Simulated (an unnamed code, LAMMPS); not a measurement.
# Liquid hydrogen fluoride at 273 K (98 atoms) in motion, part 3 of 3

How do the atoms of liquid hydrogen fluoride at 273 K (98 atoms) move, and what local order do they keep?

unnamed code; Kohn-Sham DFT, revPBE, PAW (set soft_2), plane waves.

The cell: 49 F and 49 H. The starting topology of bonds comes from the classical model. The Brillouin zone is sampled at Γ only, in a cell whose shortest periodic width is 12 Å.

So far, density (g/cm³): step 5 (structure statistics late in the run) 1.00.

**6. Single point at the last frame**

The last frame is solved again with fuller output, to read the electronic structure of a thermally displaced geometry.

File input.yaml:

```yaml
crystal:
  lattice:
    - [11.75571, 0.0, 0.0]
    - [0.0, 11.75571, 0.0]
    - [0.0, 0.0, 11.75571]
  atoms:
    - { symbol: F, position: [0.87544, 0.05451, 0.14702] }
    - { symbol: H, position: [0.84678, 0.12565, 0.12188] }
    - { symbol: F, position: [0.2645, 0.93917, 0.17487] }
    - { symbol: H, position: [0.2939, 0.98079, 0.23806] }
    - { symbol: F, position: [0.10893, 0.07507, 0.87019] }
    - { symbol: H, position: [0.16275, 0.08499, 0.93028] }
    - { symbol: F, position: [0.72131, 0.70655, 0.3389] }
    - { symbol: H, position: [0.68606, 0.73555, 0.2709] }
    - { symbol: F, position: [0.92474, 0.58353, 0.14249] }
    - { symbol: H, position: [0.94903, 0.64303, 0.09374] }
    - { symbol: F, position: [0.56596, 0.20635, 0.59855] }
    - { symbol: H, position: [0.59777, 0.26598, 0.55688] }
    - { symbol: F, position: [0.45367, 0.51312, 0.37105] }
    - { symbol: H, position: [0.49843, 0.48756, 0.43309] }
    - { symbol: F, position: [0.60425, 0.22071, 0.87397] }
    - { symbol: H, position: [0.6848, 0.22634, 0.85041] }
    - { symbol: F, position: [0.7703, 0.4975, 0.79452] }
    - { symbol: H, position: [0.829, 0.55455, 0.78618] }
    - { symbol: F, position: [0.45543, 0.1195, 0.02051] }
    - { symbol: H, position: [0.52913, 0.15967, 0.0286] }
    - { symbol: F, position: [0.59886, 0.54541, 0.19323] }
    - { symbol: H, position: [0.5403, 0.55119, 0.24562] }
    - { symbol: F, position: [0.19886, 0.39646, 0.38762] }
    - { symbol: H, position: [0.13583, 0.40264, 0.33484] }
    - { symbol: F, position: [0.17986, 0.81871, 0.41063] }
    - { symbol: H, position: [0.23068, 0.77939, 0.46139] }
    - { symbol: F, position: [0.00282, 0.18067, 0.61395] }
    - { symbol: H, position: [0.06586, 0.12379, 0.61193] }
    - { symbol: F, position: [0.32159, 0.4501, 0.88882] }
    - { symbol: H, position: [0.27819, 0.50918, 0.85622] }
    - { symbol: F, position: [0.55566, 0.80777, 0.18564] }
    - { symbol: H, position: [0.56411, 0.78388, 0.11107] }
    - { symbol: F, position: [0.8052, 0.24262, 0.05278] }
    - { symbol: H, position: [0.81072, 0.29525, 0.11758] }
    - { symbol: F, position: [0.21869, 0.42902, 0.09307] }
    - { symbol: H, position: [0.24325, 0.47746, 0.03534] }
    - { symbol: F, position: [0.96473, 0.3613, 0.48487] }
    - { symbol: H, position: [0.00561, 0.30411, 0.53053] }
    - { symbol: F, position: [0.41678, 0.24852, 0.43943] }
    - { symbol: H, position: [0.38148, 0.28905, 0.38478] }
    - { symbol: F, position: [0.00709, 0.26353, 0.8603] }
    - { symbol: H, position: [0.05576, 0.19529, 0.85971] }
    - { symbol: F, position: [0.37938, 0.81231, 0.0283] }
    - { symbol: H, position: [0.3481, 0.86121, 0.08577] }
    - { symbol: F, position: [0.2212, 0.69461, 0.89782] }
    - { symbol: H, position: [0.28425, 0.73047, 0.93432] }
    - { symbol: F, position: [0.99684, 0.84521, 0.04306] }
    - { symbol: H, position: [0.95562, 0.90835, 0.07098] }
    - { symbol: F, position: [0.80298, 0.19048, 0.7876] }
    - { symbol: H, position: [0.87814, 0.22328, 0.80495] }
    - { symbol: F, position: [0.65209, 0.71386, 0.98914] }
    - { symbol: H, position: [0.62979, 0.71685, 0.90979] }
    - { symbol: F, position: [0.34126, 0.03072, 0.36955] }
    - { symbol: H, position: [0.37801, 0.10301, 0.38919] }
    - { symbol: F, position: [0.76494, 0.38088, 0.19493] }
    - { symbol: H, position: [0.71685, 0.44816, 0.19755] }
    - { symbol: F, position: [0.86285, 0.85525, 0.48679] }
    - { symbol: H, position: [0.88225, 0.92963, 0.47383] }
    - { symbol: F, position: [0.18457, 0.3442, 0.6164] }
    - { symbol: H, position: [0.22492, 0.33151, 0.54525] }
    - { symbol: F, position: [0.54515, 0.40071, 0.0088] }
    - { symbol: H, position: [0.5845, 0.36304, 0.95526] }
    - { symbol: F, position: [0.90905, 0.69654, 0.79894] }
    - { symbol: H, position: [0.97783, 0.6599, 0.78158] }
    - { symbol: F, position: [0.37943, 0.92212, 0.75369] }
    - { symbol: H, position: [0.39115, 0.86019, 0.70865] }
    - { symbol: F, position: [0.14899, 0.56104, 0.73571] }
    - { symbol: H, position: [0.16243, 0.48818, 0.70141] }
    - { symbol: F, position: [0.69739, 0.34345, 0.46071] }
    - { symbol: H, position: [0.77705, 0.34461, 0.45224] }
    - { symbol: F, position: [0.36993, 0.29606, 0.2185] }
    - { symbol: H, position: [0.30061, 0.32395, 0.18222] }
    - { symbol: F, position: [0.62694, 0.17007, 0.19476] }
    - { symbol: H, position: [0.59179, 0.23478, 0.22293] }
    - { symbol: F, position: [0.55461, 0.58617, 0.79536] }
    - { symbol: H, position: [0.62478, 0.54778, 0.79388] }
    - { symbol: F, position: [0.67953, 0.96411, 0.32438] }
    - { symbol: H, position: [0.63147, 0.98037, 0.26355] }
    [... 14 atom lines left out ...]
    - { symbol: F, position: [0.73249, 0.81627, 0.71778] }
    - { symbol: H, position: [0.76891, 0.80808, 0.64976] }
    - { symbol: F, position: [0.21356, 0.0554, 0.61554] }
    - { symbol: H, position: [0.23397, 0.03422, 0.53461] }
    - { symbol: F, position: [0.42172, 0.44904, 0.6508] }
    - { symbol: H, position: [0.46115, 0.50608, 0.69435] }
kpoints:
  mp_grid: { grid: [1, 1, 1] }
hamiltonian:
  xc: revpbe
scf:
  occupations: { method: fixed }
output:
  forces: true
  stress: true
  populations: true
  dos:
    method: { smearing: { sigma: 0.1 } }
    de: 0.1
    projected: { site_lists: { F: [F], H: [H] } }
  eigenvalues: true
  write_density: true
  write_potential: true
  volumetric_format: npy
  elf: true
```

Command:

```sh
$ dft run input.yaml --threads 4 --pin off --max-ram 8192MiB --backend cpu --events-out ev --progress --plain --runs-dir out
```

Numbers of over 12 decimals in the logs are rounded to 6 here.

Output:

```text
[...]
Crystal: 98 atoms, lattice volume = 1624.601 Å³
Basis set: ecut = 420 eV, 31559 PW (Γ), exchange–correlation on 160×160×160 points (8 copies of the dense FFT grid, shifted against one another)
Bands: 294, of which v1, the nominal top of the filled ones, is band 196 counted from 1 (195 counted from 0)
Symmetry: 1 space group operations
[...]
k-points: 1
[...]
SCF iter   1: F=—  HF=-40477.822413 eV  |F-HF|=—  |Δ(HF+E_count)|=         —  Δρ=3.95e-3  dr2=2.32e-1  ethr=1.77e-3  ⟨swp⟩=5.0  Hψ=1010  notcnv=0  defer=96
[...]
SCF iter   8: F=-40477.706963 eV  HF=-40477.706963 eV  |F-HF|=2.59e-8  |Δ(HF+E_count)|=   1.46e-7  Δρ=2.32e-6  dr2=4.82e-8  ethr=2.55e-11  ⟨swp⟩=21.0  Hψ=3043  notcnv=0
SCF 1 converged in 8 iterations: F = -40477.706963 eV  dr2 = 4.82e-8
[...]
WARN: The output density's exchange-correlation potential varies sharply where the density is thin. Do not read a vacuum level from v_tot or v_xc, or from such a field of the output density. On a cell that repeats whose density bears no net charge and no dipole along the vacuum's axis use v_es (v_loc + v_h of the components); [...]
SCF converged after 8 iterations
Free energy (F): -40477.706963 eV
[...]
Internal energy: -40477.706963 eV  (E = F + TS)
E sigma→0 (E₀):  -40477.706963 eV
Fermi energy:    -5.263343 eV
[...]
--- Forces (eV/Å), atoms counted from 1 ---
  atom   1  F      0.14687638    -0.38576594     0.16287065
  atom   2  H     -0.02856360     0.08964306    -0.45224483
  atom   3  F      0.16848789     0.19165434     0.02932298
  atom   4  H     -0.07575993    -0.23125150    -0.09594230
  atom   5  F      0.43450183     0.00227024     0.41898166
  atom   6  H     -0.35794610     0.08525487    -0.29500697
  atom   7  F     -0.32920520     0.22228651    -0.81408825
  atom   8  H      0.15538278    -0.20287121     0.88057413
  atom   9  F      0.22604762     0.29862386    -0.37307704
  atom  10  H     -0.09702621    -0.17714844     0.32920805
  atom  11  F     -0.09831490     0.03534831     0.70891087
  atom  12  H      0.38254130     0.06231442    -0.26170147
  atom  13  F      0.50540057    -0.25139149     0.20375897
  atom  14  H     -0.34356322     0.33644677    -0.20152904
[...]
atom  97  F      0.65217087     0.68794367     0.32045790
  atom  98  H     -0.50704666    -0.66432153    -0.41076523
  max |Σ_I F_I| component: 1.15e-4 eV/Å
--- Stress (GPa, compression-positive) ---
       -0.441314       0.183179      -0.206259
        0.183180       0.142624       0.101162
       -0.206259       0.101162       0.196645
  P = ⅓ Tr σ = -0.0340 GPa (-0.340 kbar)
--- Band table (eV) ---
[...]
--- Löwdin populations: 98 sites ---
  site symbol       q [e]
     0      F      7.4814
     1      H      0.5121
     2      F      7.4327
[...]
97      H      0.5091
  spilling = 0.007341 (of n_electrons = 392.000000)
```

The job ended after 18 s (4 threads of Arm Neoverse V2, shared host; peak memory 1.6 GiB; 67 s of CPU time).

The program notes that the exchange-correlation potential is rough where the density is thin.

Numbers from this run:

```yaml
free_energy: -40477.7070 eV
free_energy_per_atom: -413.0378 eV/atom
scf_cycles: 8
pressure: -0.03402 GPa
r_m_s_force_component: 0.7861 eV/Å
longest_force: 4.225 eV/Å
fermi_energy: -5.263 eV
spacing_of_highest_filled_and_lowest_empty_level: 5.968 eV
spilling_of_the_projection: 0.007341
```

Length of the force by element:

```
element  coordination  atoms  mean length of the force (eV/Å)  spread  least  most
      F           all     49                             1.12   0.791  0.183  4.22
      H           all     49                             1.09   0.796  0.217  4.09
```

Löwdin charges by element (they lack the spilled electrons, 0.029 e an atom on average):

```
element  coordination  atoms  mean charge (e)  spread   least    most
      F           all     49           -0.443  0.0225  -0.487  -0.390
      H           all     49            0.502  0.0129   0.478   0.533
```

Density of states as counts of states in windows of 1 eV (from the Fermi level), total and the larger projections:

```
from (eV)  to (eV)  total   F p  H s
      -14       -8    0.0   0.0  0.0
       -8       -7    2.0   1.5  0.4
       -7       -6   18.1  14.0  2.7
       -6       -5   37.0  29.2  4.7
       -5       -4   37.1  30.0  3.7
       -4       -3    3.8   3.1  0.3
       -3       -2   47.8  47.4  0.1
       -2       -1   94.8  94.2  0.2
       -1        0   52.3  52.0  0.1
        0        1    1.2   1.1  0.0
        1        5    0.0   0.0  0.0
```

With fixed occupations the program's Fermi level is the highest filled level; weight inside the gap is the broadening of levels at its edges.

Between -24 and -14 eV lie 98 more states.

The levels nearest the highest filled one (over half full), pooled over k-points and spins:

```
level less the highest filled one (eV)  occupation
                                -0.537           2
                                -0.448           2
                                -0.327           2
                                -0.216           2
                                -0.144           2
                                     0           2
                                  5.97           0
                                  6.84           0
                                  7.01           0
                                  7.19           0
                                  7.31           0
                                  7.48           0
```

ELF in the ab plane at fractional z = 0.186, with atoms of F and H within 0.2 Å of it. It is the smooth field of the valence electrons, not physical close to the nuclei.

Ten even steps from '0' (0.00) to '9' (0.89), each cell a mean:
```
000003788775200000000100001343210
000004797786200001100000000000000
000002589974100146764100000000000
000000245531000379898410000000000
000000000000000588688510000000000
000000000000000378887300000000000
000000000000000134542000000000000
000000000000000000000000000012321
310000000000000000244310000157775
510000000000000014789851000379998
300000000000000026877872000157887
221000122100000025888841110013431
984000344200000002577416863100005
885200343100000000111049988730026
776200111022342000000047768850025
665200002798887300000037988620014
232000004998898400011002553100001
000000001468997200476310000000000
000000000025763001588874000000000
000000000001110002686797100000000
000000000000000002698885000244321
100000000000000000367641003678763
100000011110000000000000015899974
000001356652000000000000004788752
```
Columns run along a (11.8 Å), rows up along b (11.8 Å). Atoms in or near the plane, at fractional coordinates: F at (0.26, 0.94), F at (0.60, 0.55), F at (0.56, 0.81), F at (0.76, 0.38), H at (0.72, 0.45), H at (0.30, 0.32), F at (0.63, 0.17), H at (0.01, 0.46).

Valence density in the ab plane at fractional z = 0.186, with atoms of F and H within 0.2 Å of it. It is the smooth field of the valence electrons, not physical close to the nuclei.

Values in units of 1e0 e/Å³, 13 rows by 16 columns, each cell a mean:
```
0.0 0.0 0.0 1.9 6.6 0.8 0.0 0.0 0.0 0.0 0.0 0.0 0.0 0.1 0.1 0.0
0.0 0.0 0.0 0.5 1.6 0.2 0.0 0.1 0.8 0.9 0.1 0.0 0.0 0.0 0.0 0.0
0.0 0.0 0.0 0.0 0.0 0.0 0.0 0.2 5.0 5.5 0.2 0.0 0.0 0.0 0.0 0.0
0.0 0.0 0.0 0.0 0.0 0.0 0.0 0.0 0.3 0.4 0.1 0.0 0.0 0.0 0.0 0.0
0.0 0.0 0.0 0.0 0.0 0.0 0.0 0.0 0.0 0.2 0.1 0.0 0.0 0.1 0.4 0.4
0.1 0.0 0.0 0.0 0.0 0.0 0.0 0.0 0.5 6.1 2.1 0.1 0.0 0.1 1.3 1.2
0.3 0.1 0.0 0.0 0.0 0.0 0.0 0.0 0.3 2.5 1.0 0.3 0.2 0.0 0.1 0.2
0.7 0.2 0.0 0.1 0.1 0.1 0.0 0.0 0.0 0.0 0.1 1.8 5.0 0.5 0.0 0.2
0.2 0.1 0.0 0.0 0.4 1.6 1.5 0.1 0.0 0.0 0.0 1.1 3.8 0.4 0.0 0.1
0.0 0.0 0.0 0.0 0.2 1.5 1.8 0.1 0.0 0.4 0.3 0.1 0.1 0.0 0.0 0.0
0.0 0.0 0.0 0.0 0.0 0.0 0.1 0.0 0.1 3.4 6.0 0.4 0.0 0.0 0.0 0.0
0.0 0.0 0.0 0.0 0.0 0.0 0.0 0.0 0.0 0.8 1.2 0.1 0.0 0.6 0.9 0.1
0.0 0.0 0.0 0.1 0.3 0.1 0.0 0.0 0.0 0.0 0.0 0.0 0.1 1.1 1.7 0.1
```
Columns run along a (11.8 Å), rows up along b (11.8 Å). Atoms in or near the plane, at fractional coordinates: F at (0.26, 0.94), F at (0.60, 0.55), F at (0.56, 0.81), F at (0.76, 0.38), H at (0.72, 0.45), H at (0.30, 0.32), F at (0.63, 0.17), H at (0.01, 0.46).

Mean Löwdin charges: F -0.44, H +0.50 e (they miss 0.73 % of the electrons, so they add up to more than the cell's charge). The largest share in the top eV of filled states is F p (100 % of the projected weight), and in the lowest eV of empty states H s (79 % of the projected weight).

The surroundings of F91, which bears the longest force, nearest first, numbered as they follow in the input and with coordinates relative to it.

```
atom      x      y      z  distance (Å)  Löwdin charge (e)     Fx     Fy  Fz (eV/Å)
 F91   0.00   0.00   0.00          0.00              -0.46   1.21   3.61       1.84
 H92  -0.28  -0.74  -0.37          0.88               0.50  -1.34  -3.39      -1.86
 H26  -0.36   2.16  -0.35          2.21               0.51  -0.88   0.36      -0.86
 F23  -0.73  -2.34  -1.22          2.74              -0.45  -0.08   0.00      -0.37
 F13   2.26  -0.97  -1.41          2.84              -0.42   0.51  -0.25       0.20
 F25  -0.96   2.62  -0.95          2.95              -0.46   0.85  -0.41       0.89
 F87   1.97   1.60   1.57          2.98              -0.43   0.05   0.34       0.18
 H68  -1.16  -1.27   2.47          3.01               0.50  -0.18   0.71       0.07
```

**7. Summary of results**

| Item | Value |
| --- | --- |
| mean temperature, second half | 508.8 K |
| temperature swing, second half | 31.85 K |
| slope of the conserved energy against time, by least squares | -0.303 meV/atom/ps |
| free energy per atom | -413.0378 eV/atom |
| pressure | -0.03402 GPa |
| r.m.s. force component | 0.7861 eV/Å |
| gap (highest filled to lowest empty level) | 5.968 eV |
| wall time of the 3 DFT runs | 34 min |

**Reading.** Over the second half of 170 fs the temperature averages 509 K, falling from about 550 to 486 K (means over the first and last quarter of that half). The conserved energy stays within 0.18 meV/atom, peak to peak. The mean temperature of 509 K lies well off the 273 K of the input: without a thermostat, the energy that the start releases heats the cell. The run spans 0.17 ps, too short for its means to be equilibrium values. Between filled and empty levels lie 5.97 eV (at Γ alone); a semilocal functional tends to put such gaps too low. In a disordered cell it changes from sample to sample and from frame to frame.

**Limits.** The pressure of a single frame lacks the kinetic term, about 0.42 GPa here.

[Logs are printed without paths, hosts, clocks, repeated set-up lines and the standing remarks that a program may print on its own settings, such as how far it seeks lower states.]

[Hosts, paths, dates, database ids (printed as entryN), source tags and the programs' standing remarks are cut or masked in the printed files.]
